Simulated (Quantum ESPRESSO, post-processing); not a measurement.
# 1T-CaI2, 1 layer: vacuum convergence, part 2 of 2

Aim: how far one choice must go before the vacuum level and the energy of 1T-CaI2, 1 layer stand still, and what it costs.

Quantum ESPRESSO 7.5; plane-wave DFT, PBE, SG15 norm-conserving pseudopotentials.

So far. Step 3 (Potential by pp.x): Inside the slab this potential holds the local part of the pseudopotentials, which can be repulsive at the nuclei; only its value in the vacuum has a meaning of its own. Step 5 (Potential by pp.x): Counted from each run's own zero (the valence top), the vacuum level differs from the first run's by -0 meV.

## (6) Ground state: 14 Å of vacuum

c4.in reads:

```
&control
  prefix = 'c4'
  outdir = './out'
  pseudo_dir = './pseudo'
  calculation = 'scf'
  tprnfor = .true.
/
&system
  ibrav = 0
  nat = 3
  ntyp = 2
  ecutwfc = 60
  ecutrho = 240
  occupations = 'smearing'
  smearing = 'fd'
  degauss = 0.004
/
&electrons
  conv_thr = 1e-07
  mixing_beta = 0.4
  electron_maxstep = 120
  mixing_mode = 'local-TF'
/
ATOMIC_SPECIES
  I   126.9045  I_ONCV_PBE-1.2.upf
  Ca  40.0780  Ca_ONCV_PBE-1.2.upf
CELL_PARAMETERS angstrom
  4.55000000000000 0.00000000000000 0.00000000000000
  -2.27500000000000 3.94041558721920 0.00000000000000
  0.00000000000000 0.00000000000000 17.22359468089068
ATOMIC_POSITIONS crystal
  I   0.666666666667 0.333333333333 0.406419224888
  Ca  0.000000000000 0.000000000000 0.500000000000
  I   0.333333333333 0.666666666667 0.593580775112
K_POINTS automatic
  6 6 1 0 0 0
```

On the command line:

```bash
> OMP_NUM_THREADS=1 mpirun -n 4 pw.x -nk 2 -in c4.in > c4.out
```

What it wrote:

```text
[banner, memory and clock lines left out]
Program PWSCF v.7.5 starts
[...]
Message from routine setup:
[...]
number of electrons       =        44.00
     number of Kohn-Sham states=           26
     kinetic-energy cutoff     =      60.0000  Ry
     charge density cutoff     =     240.0000  Ry
[...]
number of k points=     7  Fermi-Dirac smearing, width (Ry)=  0.0040
[...]
Dense  grid:   130757 G-vectors     FFT dimensions: (  45,  45, 162)
[...]
negative rho (up, down):  4.600E-04 0.000E+00
     Starting wfcs are random
[...]
negative rho (up, down):  1.408E-04 0.000E+00
[...]
estimated scf accuracy    <       0.01842163 Ry
[...]
negative rho (up, down):  7.610E-05 0.000E+00
[...]
estimated scf accuracy    <       0.00957923 Ry
[...]
negative rho (up, down):  6.521E-06 0.000E+00
[...]
estimated scf accuracy    <       0.00012469 Ry
[...]
negative rho (up, down):  2.775E-08 0.000E+00
[...]
estimated scf accuracy    <       0.00010324 Ry
[...]
estimated scf accuracy    <       0.00002581 Ry
[...]
estimated scf accuracy    <       0.00000310 Ry
[...]
estimated scf accuracy    <       0.00000165 Ry
[...]
estimated scf accuracy    <       0.00000038 Ry
[...]
the Fermi energy is    -0.2995 ev
!    total energy              =    -471.46838769 Ry
     estimated scf accuracy    <       0.00000004 Ry
     smearing contrib. (-TS)   =       0.00000000 Ry
     internal energy E=F+TS    =    -471.46838769 Ry
[...]
one-electron contribution =   -1251.15792381 Ry
     hartree contribution      =     612.99803879 Ry
     xc contribution           =     -49.66471697 Ry
     ewald contribution        =     216.35621431 Ry
     convergence has been achieved in   9 iterations
[...]
Total force =     0.029126     Total SCF correction =     0.000253
[...]
```

Elapsed: 22 s, on 4 MPI ranks of Arm Neoverse V2, shared host; peak memory 0.46 GiB.

Read from the output:

```
Fermi energy                         : -0.2995 eV
valence top, on the run's zero       : -2.297 eV
conduction bottom, on the run's zero : 1.773 eV
```

The program's own clock; routines nest. Time by routine:

```tsv
routine	wall time (s)	calls
PWSCF	20.99	1
electrons	20.26	1
c_bands	14.77	10
cegterg	14.02	40
h_psi	11.94	248
fftw	11.4	8028
vloc_psi	10.66	248
mix_rho	3.25	10
ffts	2.02	986
sum_band	1.76	10
calbec	0.68	264
add_vuspsi	0.62	248
h_psi:calbec	0.61	248
init_run	0.58	1
```

## (7) Electrostatic potential

c4.pot.in reads:

```
&inputpp
  prefix = 'c4'
  outdir = './out'
  filplot = 'c4.pot.dat'
  plot_num = 11
/
```

On the command line:

```bash
> OMP_NUM_THREADS=1 mpirun -n 4 pp.x -in c4.pot.in > c4.pot.out
```

Run time: 0.79 s. Hardware: 4 MPI ranks; peak memory 0.13 GiB; 2.7 s of CPU time.

This step gave:

* potential in the middle of the vacuum, over the valence top: 6.759 eV

Counted from each run's own zero (the valence top), the vacuum level differs from the first run's by -1 meV.

## (8) SCF with pw.x: 12 Å of vacuum

c6.in is the input of step 6 with these lines changed:

```diff
@@ -1,3 +1,3 @@
 &control
-  prefix = 'c4'
+  prefix = 'c6'
   outdir = './out'
@@ -29,7 +29,7 @@
   -2.27500000000000 3.94041558721920 0.00000000000000
-  0.00000000000000 0.00000000000000 17.22359468089068
+  0.00000000000000 0.00000000000000 15.22359468089068
 ATOMIC_POSITIONS crystal
-  I   0.666666666667 0.333333333333 0.406419224888
+  I   0.666666666667 0.333333333333 0.394125049029
   Ca  0.000000000000 0.000000000000 0.500000000000
-  I   0.333333333333 0.666666666667 0.593580775112
+  I   0.333333333333 0.666666666667 0.605874950971
 K_POINTS automatic
```

On the command line:

```bash
> OMP_NUM_THREADS=1 mpirun -n 4 pw.x -nk 2 -in c6.in > c6.out
```

What it wrote:

```text
[banner, memory and clock lines left out]
Program PWSCF v.7.5 starts
[...]
Message from routine setup:
[...]
number of electrons       =        44.00
     number of Kohn-Sham states=           26
     kinetic-energy cutoff     =      60.0000  Ry
     charge density cutoff     =     240.0000  Ry
[...]
number of k points=     7  Fermi-Dirac smearing, width (Ry)=  0.0040
[...]
Dense  grid:   115605 G-vectors     FFT dimensions: (  45,  45, 144)
[...]
negative rho (up, down):  4.359E-04 0.000E+00
     Starting wfcs are random
[...]
negative rho (up, down):  9.839E-05 0.000E+00
[...]
estimated scf accuracy    <       0.01848018 Ry
[...]
negative rho (up, down):  1.954E-05 0.000E+00
[...]
estimated scf accuracy    <       0.00960574 Ry
[...]
negative rho (up, down):  4.164E-07 0.000E+00
[...]
estimated scf accuracy    <       0.00012360 Ry
[...]
negative rho (up, down):  2.979E-07 0.000E+00
[...]
estimated scf accuracy    <       0.00010858 Ry
[...]
negative rho (up, down):  1.214E-07 0.000E+00
[...]
estimated scf accuracy    <       0.00003238 Ry
[...]
estimated scf accuracy    <       0.00000480 Ry
[...]
estimated scf accuracy    <       0.00000214 Ry
[...]
estimated scf accuracy    <       0.00000069 Ry
[...]
the Fermi energy is     0.2876 ev
!    total energy              =    -471.46837619 Ry
     estimated scf accuracy    <       0.00000003 Ry
     smearing contrib. (-TS)   =       0.00000000 Ry
     internal energy E=F+TS    =    -471.46837619 Ry
[...]
one-electron contribution =   -1035.68879971 Ry
     hartree contribution      =     506.21109046 Ry
     xc contribution           =     -49.66470592 Ry
     ewald contribution        =     107.67403898 Ry
     convergence has been achieved in   9 iterations
[...]
Total force =     0.029005     Total SCF correction =     0.000242
[...]
```

Run time: 19 s. Hardware: 4 MPI ranks; peak memory 0.41 GiB.

Numbers from this step:

| Quantity | Value |
| --- | --- |
| free energy | -6414.6540 eV |
| Fermi energy | 0.2876 eV |
| valence top, on the run's zero | -1.710 eV |
| conduction bottom, on the run's zero | 2.360 eV |

The program's own clock; routines nest. Time by routine:

```tsv
routine	wall time (s)	calls
PWSCF	17.93	1
electrons	17.29	1
c_bands	12.66	10
cegterg	11.95	40
h_psi	10.09	251
fftw	9.57	7992
vloc_psi	8.96	251
mix_rho	2.71	10
ffts	1.61	988
sum_band	1.5	10
calbec	0.6	267
add_vuspsi	0.55	251
h_psi:calbec	0.54	251
init_run	0.5	1
```

## (9) Electrostatic potential

c6.pot.in reads:

```
&inputpp
  prefix = 'c6'
  outdir = './out'
  filplot = 'c6.pot.dat'
  plot_num = 11
/
```

On the command line:

```bash
> OMP_NUM_THREADS=1 mpirun -n 4 pp.x -in c6.pot.in > c6.pot.out
```

Elapsed: 0.78 s, on 4 MPI ranks; peak memory 0.13 GiB; 2.6 s of CPU time.

Counted from each run's own zero (the valence top), the vacuum level differs from the first run's by -1 meV.

## (10) SCF with pw.x: 10 Å of vacuum

c8.in is the input of step 8 with these lines changed:

```diff
@@ -1,3 +1,3 @@
 &control
-  prefix = 'c6'
+  prefix = 'c8'
   outdir = './out'
@@ -29,7 +29,7 @@
   -2.27500000000000 3.94041558721920 0.00000000000000
-  0.00000000000000 0.00000000000000 15.22359468089068
+  0.00000000000000 0.00000000000000 13.22359468089068
 ATOMIC_POSITIONS crystal
-  I   0.666666666667 0.333333333333 0.394125049029
+  I   0.666666666667 0.333333333333 0.378112012706
   Ca  0.000000000000 0.000000000000 0.500000000000
-  I   0.333333333333 0.666666666667 0.605874950971
+  I   0.333333333333 0.666666666667 0.621887987294
 K_POINTS automatic
```

On the command line:

```bash
> OMP_NUM_THREADS=1 mpirun -n 4 pw.x -nk 2 -in c8.in > c8.out
```

What it wrote:

```text
[banner, memory and clock lines left out]
Program PWSCF v.7.5 starts
[...]
Message from routine setup:
[...]
number of electrons       =        44.00
     number of Kohn-Sham states=           26
     kinetic-energy cutoff     =      60.0000  Ry
     charge density cutoff     =     240.0000  Ry
[...]
number of k points=     7  Fermi-Dirac smearing, width (Ry)=  0.0040
[...]
Dense  grid:   100311 G-vectors     FFT dimensions: (  45,  45, 125)
[...]
negative rho (up, down):  3.716E-04 0.000E+00
     Starting wfcs are random
[...]
negative rho (up, down):  4.538E-05 0.000E+00
[...]
estimated scf accuracy    <       0.01845443 Ry
[...]
negative rho (up, down):  1.596E-06 0.000E+00
[...]
estimated scf accuracy    <       0.00956597 Ry
[...]
estimated scf accuracy    <       0.00021316 Ry
[...]
estimated scf accuracy    <       0.00012921 Ry
[...]
estimated scf accuracy    <       0.00002134 Ry
[...]
estimated scf accuracy    <       0.00000208 Ry
[...]
estimated scf accuracy    <       0.00000036 Ry
[...]
estimated scf accuracy    <       0.00000020 Ry
[...]
the Fermi energy is     1.0531 ev
!    total energy              =    -471.46836601 Ry
     estimated scf accuracy    <       0.00000002 Ry
     smearing contrib. (-TS)   =       0.00000000 Ry
     internal energy E=F+TS    =    -471.46836601 Ry
[...]
one-electron contribution =    -827.44528042 Ry
     hartree contribution      =     403.32392005 Ry
     xc contribution           =     -49.66474814 Ry
     ewald contribution        =       2.31774251 Ry
     convergence has been achieved in   9 iterations
[...]
Total force =     0.029744     Total SCF correction =     0.000733
[...]
```

Run time: 16 s. Hardware: 4 MPI ranks; peak memory 0.37 GiB.

This step gave:

* free energy: -6414.6539 eV
* Fermi energy: 1.053 eV
* valence top, on the run's zero: -0.9461 eV
* conduction bottom, on the run's zero: 3.125 eV

The program's own clock; routines nest. Time by routine:

```tsv
routine	wall time (s)	calls
PWSCF	15.63	1
electrons	15.06	1
c_bands	11.14	10
cegterg	10.66	40
h_psi	8.99	261
fftw	8.58	8040
vloc_psi	8.01	261
mix_rho	2.2	10
ffts	1.36	898
sum_band	1.33	10
calbec	0.52	277
add_vuspsi	0.48	261
h_psi:calbec	0.47	261
init_run	0.45	1
```

## (11) Electrostatic potential

c8.pot.in reads:

```
&inputpp
  prefix = 'c8'
  outdir = './out'
  filplot = 'c8.pot.dat'
  plot_num = 11
/
```

On the command line:

```bash
> OMP_NUM_THREADS=1 mpirun -n 4 pp.x -in c8.pot.in > c8.pot.out
```

It took 0.75 s on 4 MPI ranks; peak memory 0.13 GiB.

Numbers from this step:

```
potential in the middle of the vacuum, over the valence top : 6.758 eV
```

Counted from each run's own zero (the valence top), the vacuum level differs from the first run's by -3 meV.

## (12) Ground state: 8 Å of vacuum

c10.in is the input of step 10 with these lines changed:

```diff
@@ -1,3 +1,3 @@
 &control
-  prefix = 'c8'
+  prefix = 'c10'
   outdir = './out'
@@ -29,7 +29,7 @@
   -2.27500000000000 3.94041558721920 0.00000000000000
-  0.00000000000000 0.00000000000000 13.22359468089068
+  0.00000000000000 0.00000000000000 11.22359468089068
 ATOMIC_POSITIONS crystal
-  I   0.666666666667 0.333333333333 0.378112012706
+  I   0.666666666667 0.333333333333 0.356392057423
   Ca  0.000000000000 0.000000000000 0.500000000000
-  I   0.333333333333 0.666666666667 0.621887987294
+  I   0.333333333333 0.666666666667 0.643607942577
 K_POINTS automatic
```

On the command line:

```bash
> OMP_NUM_THREADS=1 mpirun -n 4 pw.x -nk 2 -in c10.in > c10.out
```

What it wrote:

```text
[banner, memory and clock lines left out]
Program PWSCF v.7.5 starts
[...]
Message from routine setup:
[...]
number of electrons       =        44.00
     number of Kohn-Sham states=           26
     kinetic-energy cutoff     =      60.0000  Ry
     charge density cutoff     =     240.0000  Ry
[...]
number of k points=     7  Fermi-Dirac smearing, width (Ry)=  0.0040
[...]
Dense  grid:    85353 G-vectors     FFT dimensions: (  45,  45, 108)
[...]
negative rho (up, down):  3.179E-04 0.000E+00
     Starting wfcs are random
[...]
negative rho (up, down):  4.478E-06 0.000E+00
[...]
estimated scf accuracy    <       0.01843730 Ry
[...]
estimated scf accuracy    <       0.00956857 Ry
[...]
estimated scf accuracy    <       0.00022081 Ry
[...]
estimated scf accuracy    <       0.00012972 Ry
[...]
estimated scf accuracy    <       0.00001977 Ry
[...]
estimated scf accuracy    <       0.00000200 Ry
[...]
estimated scf accuracy    <       0.00000028 Ry
[...]
estimated scf accuracy    <       0.00000018 Ry
[...]
the Fermi energy is     2.0939 ev
!    total energy              =    -471.46833563 Ry
     estimated scf accuracy    <       0.00000002 Ry
     smearing contrib. (-TS)   =       0.00000000 Ry
     internal energy E=F+TS    =    -471.46833563 Ry
[...]
one-electron contribution =    -630.29039017 Ry
     hartree contribution      =     306.42211931 Ry
     xc contribution           =     -49.66483248 Ry
     ewald contribution        =     -97.93523229 Ry
     convergence has been achieved in   9 iterations
[...]
Total force =     0.029409     Total SCF correction =     0.000574
[...]
```

Wall time 13 s (4 MPI ranks); peak memory 0.32 GiB.

Numbers from this step:

| Item | Value |
| --- | --- |
| free energy | -6414.6535 eV |
| Fermi energy | 2.094 eV |
| valence top, on the run's zero | 0.09256 eV |
| conduction bottom, on the run's zero | 4.161 eV |
| gap by band count | 4.069 eV |

The program's own clock; routines nest. Time by routine:

```tsv
routine	wall time (s)	calls
PWSCF	12.77	1
electrons	12.27	1
c_bands	9.42	10
cegterg	8.93	40
h_psi	7.54	250
fftw	7.21	7954
vloc_psi	6.71	250
mix_rho	1.38	10
sum_band	1.13	10
ffts	0.83	662
calbec	0.44	266
init_run	0.4	1
h_psi:calbec	0.4	250
add_vuspsi	0.4	250
```

## (13) Potential by pp.x

c10.pot.in reads:

```
&inputpp
  prefix = 'c10'
  outdir = './out'
  filplot = 'c10.pot.dat'
  plot_num = 11
/
```

On the command line:

```bash
> OMP_NUM_THREADS=1 mpirun -n 4 pp.x -in c10.pot.in > c10.pot.out
```

Run time: 0.74 s. Hardware: 4 MPI ranks; peak memory 0.13 GiB.

This step gave:

- potential in the middle of the vacuum, over the valence top: 6.753 eV

Counted from each run's own zero (the valence top), the vacuum level differs from the first run's by -7 meV.

## (14) The series side by side

All levels:

```tsv
level	vacuum level over the valence top (eV)	its change from the first (meV)	energy from the first (meV an atom)	SCF iterations	wall time (s)	peak memory (GiB)	CPU time (s)
24 Å of vacuum	6.76	0	0	10	35.5	0.63	141.5
18 Å of vacuum	6.76	-0.1679	0.00898	9	25.82	0.52	102.8
14 Å of vacuum	6.759	-0.8146	0.002721	9	21.57	0.46	85.84
12 Å of vacuum	6.759	-1.303	0.05488	9	18.51	0.41	73.57
10 Å of vacuum	6.758	-2.743	0.101	9	16.21	0.37	64.4
8 Å of vacuum	6.753	-6.798	0.2388	9	13.35	0.32	52.95
```

## (15) Results

```
vacuum level over the valence top, 24 Å of vacuum                                                                  : 6.760 eV
cheapest step of the main series that, with all steps before it, keeps the vacuum level within 20 meV of the first : 8 Å of vacuum: -7 meV, 53 s of CPU time against 2.4 min
setting with the largest shift of the level                                                                        : 8 Å of vacuum: -7 meV
```

In words: The cheapest step of the main series that, with all steps before it, keeps the vacuum level within 20 meV of the first is 8 Å of vacuum: -7 meV, 53 s of CPU time against 2.4 min. Over the series the energy moves by up to 0.239 meV an atom and the vacuum level by up to 7 meV. The level is read in the middle of the vacuum, where a short gap still holds the tails of both faces. The times come from a shared host and are rough. Peak memory is sampled during the run and can miss the peak. The geometry is as built, not relaxed.

[Logs are printed without paths, hosts, clocks, repeated set-up lines and the standing remarks that a program may print on its own settings, such as how far it seeks lower states.]

[Hosts, paths, dates, database ids (printed as entryN), source tags and the programs' standing remarks are cut or masked in the printed files.]

[Maps of the electrostatic potential energy from the unnamed code leave out the sawtooth potential of an applied field or a dipole correction, so their vacuum need not be flat; planar profiles and work functions include it.]
